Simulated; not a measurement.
# Dipole repulsion and the weakening of the O–surface bond on Ni(111) between 1/4 and 1 monolayer

## What is wanted

Oxygen binds less strongly to Ni(111) as the surface fills. Adsorbed oxygen also raises the work function, which shows that each adatom carries a dipole with its negative end outwards, and parallel dipoles side by side repel. If this repulsion accounted for most of the weakening, a work-function measurement could stand in for a much harder measurement of binding energies. The question is what share of the weakening between 1/4 and 1 monolayer (ML) it explains.

## The model

A sheet of n dipoles μ per unit area, counted positive with the positive end outwards, shifts the work function by the Helmholtz relation:

Δφ = −e n μ/ε₀

Each dipole is pictured as a charge q at height d above the image plane of the metal, so μ = qd. Two such charges repel directly, and each is attracted by the other's image:

u(r) = (q²/4πε₀) [1/r − 1/√(r² + 4d²)] ≈ 2μ²/(4πε₀r³)

The last form holds for r much larger than d. Summing over a triangular net and sharing each pair between two adatoms gives μ²S n^(3/2)/(4πε₀) per adatom, where S is the lattice sum.

The dipoles also weaken one another. With polarisability α and lone-adatom dipole μ₀, the energy per adatom is

U = (μ − μ₀)²/2α + μ²S n^(3/2)/(4πε₀)

Setting its derivative with respect to μ to zero makes 1/μ linear in n^(3/2), which is Topping's result. Putting that condition back gives

U = μμ₀S n^(3/2)/(4πε₀)

The model contains no chemical bonding between adatom and metal, and no overlap between adatoms.

## Data

The work functions and total energies are computed with density-functional theory (PBE), not measured. The indices 1 and 2 stand for 1/4 ML and 1 ML.

| quantity | symbol | value | unit | origin |
| --- | --- | --- | --- | --- |
| area of the 1×1 cell | A_1 | 5.365 | Å² | from the measured lattice constant |
| work function of the clean face | φ_0 | 5.072 | eV | computed [1] |
| work function at 1/4 ML | φ_1 | 5.725 | eV | computed [1] |
| work function at 1 ML | φ_2 | 6.970 | eV | computed [1] |
| lattice sum Σ 1/r³ over a triangular net, in units of n^(3/2) | S | 8.893 | – | pure number |
| total energy of the clean slab, 1×1 cell | E_clean | −23357.5774 | eV | computed [1] |
| total energy of the cell of 4 surface atoms with one O | E_1 | −93997.624 | eV | computed [1] |
| total energy of the cell of 1 surface atom with one O | E_2 | −23923.400 | eV | computed [1] |

[1] Computed: unnamed code, plane-wave DFT, PBE, built-in PAW.

Constants: e^2/4πε_0 = 14.4 eV Å.

## Working

**Adatom densities.** There is one adatom per four surface cells at 1/4 ML and one per cell at 1 ML:

n₁ = 1/(4 × 5.365 Å²) = 0.04660 Å⁻²

n₂ = 1/(5.365 Å²) = 0.1864 Å⁻²

**Dipoles.** With μ in e Å and energies in eV, e²/ε₀ becomes 4π × 14.4 eV Å:

μ₁ = −(5.725 − 5.072)/(4π × 14.4 × 0.04660) = −0.653/8.433 = −0.0774 e Å

μ₂ = −(6.970 − 5.072)/(4π × 14.4 × 0.1864) = −1.898/33.73 = −0.0563 e Å

The dipole per adatom shrinks as the layer fills, as the model expects.

**Lone dipole.** The straight line of 1/μ against n^(3/2) through the two points is extended to n = 0:

μ₀ = (n₂^(3/2) − n₁^(3/2)) / (n₂^(3/2)/μ₁ − n₁^(3/2)/μ₂)

μ₀ = 0.07042/(−1.040 + 0.1787) = 0.07042/(−0.8611) = −0.0818 e Å

Two points always define a line, so this step does not test Topping's relation.

**Repulsion per adatom.**

U₁ = 14.4 × 8.893 × 0.0774 × 0.0818 × 0.04660^(3/2) = 0.00816 eV

U₂ = 14.4 × 8.893 × 0.0563 × 0.0818 × 0.1864^(3/2) = 0.0475 eV

The two minus signs of the dipoles cancel. The predicted weakening is

ΔU = 0.0475 − 0.00816 = 0.0393 eV

**Weakening from total energies.** Each cell holds one oxygen atom, so the energy of the free atom cancels:

ΔE_ad = (E₂ − E_clean) − (E₁ − 4E_clean)

ΔE_ad = (−23923.400 + 23357.5774) − (−93997.624 + 4 × 23357.5774) = 1.49 eV

The positive sign means weaker binding at 1 ML. Both ΔU and ΔE_ad are differences between averages over all adatoms in a layer; neither is the energy of the last atom added.

| step | symbol | value | unit |
| --- | --- | --- | --- |
| adatoms an area at coverage 1 | n_1 | 0.04660 | Å⁻² |
| dipole an adatom at coverage 1, positive end outwards | μ_1 | −0.0774 | e Å |
| adatoms an area at coverage 2 | n_2 | 0.1864 | Å⁻² |
| dipole an adatom at coverage 2, positive end outwards | μ_2 | −0.0563 | e Å |
| dipole of a lone adatom, from 1/μ extrapolated in n^(3/2) | μ_0 | −0.0818 | e Å |
| dipole repulsion an adatom at coverage 1 | U_1 | 0.00816 | eV |
| dipole repulsion an adatom at coverage 2 | U_2 | 0.0475 | eV |
| predicted weakening of the bond | ΔU | 0.0393 | eV |
| change of adsorption energy from total energies | ΔE_ad | 1.49 | eV |

| quantity | model | reference value | unit | model less reference |
| --- | --- | --- | --- | --- |
| change of adsorption energy | 0.0393 | 1.49 (a) | eV | −1.45 |

(a) Full calculation: the total energies in the data.

## Answer and its doubt

Dipole repulsion accounts for about 2.6 % of the computed weakening. The dipole repulsion deduced from the work-function change therefore cannot serve as a measure of the lost bond strength.

Errors in the inputs do not alter this. If both work-function shifts were wrong by a tenth, ΔU would change by about a fifth, or less than 0.01 eV. To reach the full weakening, ΔU would have to grow about 38-fold and the shifts about sixfold, which would put the shift at 1 ML above 10 eV. Numerical noise in the total energies, from the thin slab among other things, is some hundredths of an eV. That is negligible beside 1.49 eV, though it is as large as the dipole term itself.

The point-dipole form is doubtful at 1 ML, where neighbouring adatoms are only about 2.5 Å apart. Within the image-charge picture, however, correcting it widens the gap: for a given μ, the full expression for u(r) is always smaller than 2μ²/(4πε₀r³).

What is missing must therefore lie outside this picture. The strongest candidate, argued from geometry, is competition for the same nickel atoms. Oxygen prefers the threefold hollows of this surface. In the ordered 1/4 ML layer no nickel atom has more than one oxygen neighbour, whereas at 1 ML every surface nickel atom has three.

A second cause is conjectured: direct repulsion between neighbouring oxygen atoms, through overlap of their electron clouds and through charge that the metal screens imperfectly at short range. The net dipole does not reveal this part, so a small dipole share does not prove that electrostatics as a whole is unimportant. Strain in the nickel may also contribute. The two total-energy differences cannot separate these causes.

The dense layer is also hard to reach in an experiment, because with further exposure Ni(111) tends to form oxide instead of completing a simple overlayer. The 1.49 eV belongs to a computed model state.

## The next calculation

The next run should take the full monolayer with the nickel atoms held at their clean-slab positions and the oxygen at its 1/4 ML height. Its energy cannot lie below the relaxed minimum of the same layer. Measured from that minimum, the weakening can only rise or stay the same, and the dipole share, with ΔU held fixed, can only fall or stay the same. The size of the rise would show how much relaxation eases the crowding. A small rise would speak against strain in the full layer as a main cause, but would not separate competition for nickel atoms from direct oxygen–oxygen repulsion.

Wall times in the study that this comes from, which may hold more runs than are used here (PBE, spin-polarised, cutoff 420 eV), all on 4 threads of AMD EPYC 9R45 (Zen 5), shared host:

| run | formula | atoms | k-mesh | wall time |
| --- | --- | --- | --- | --- |
| relaxation of atoms | Ni | 4 | 12×12×1 | 7 s |
| relaxation of atoms and DOS | Ni16O | 17 | 6×6×1 | 97 s |
| relaxation of atoms | Ni4O | 5 | 12×12×1 | 16 s |
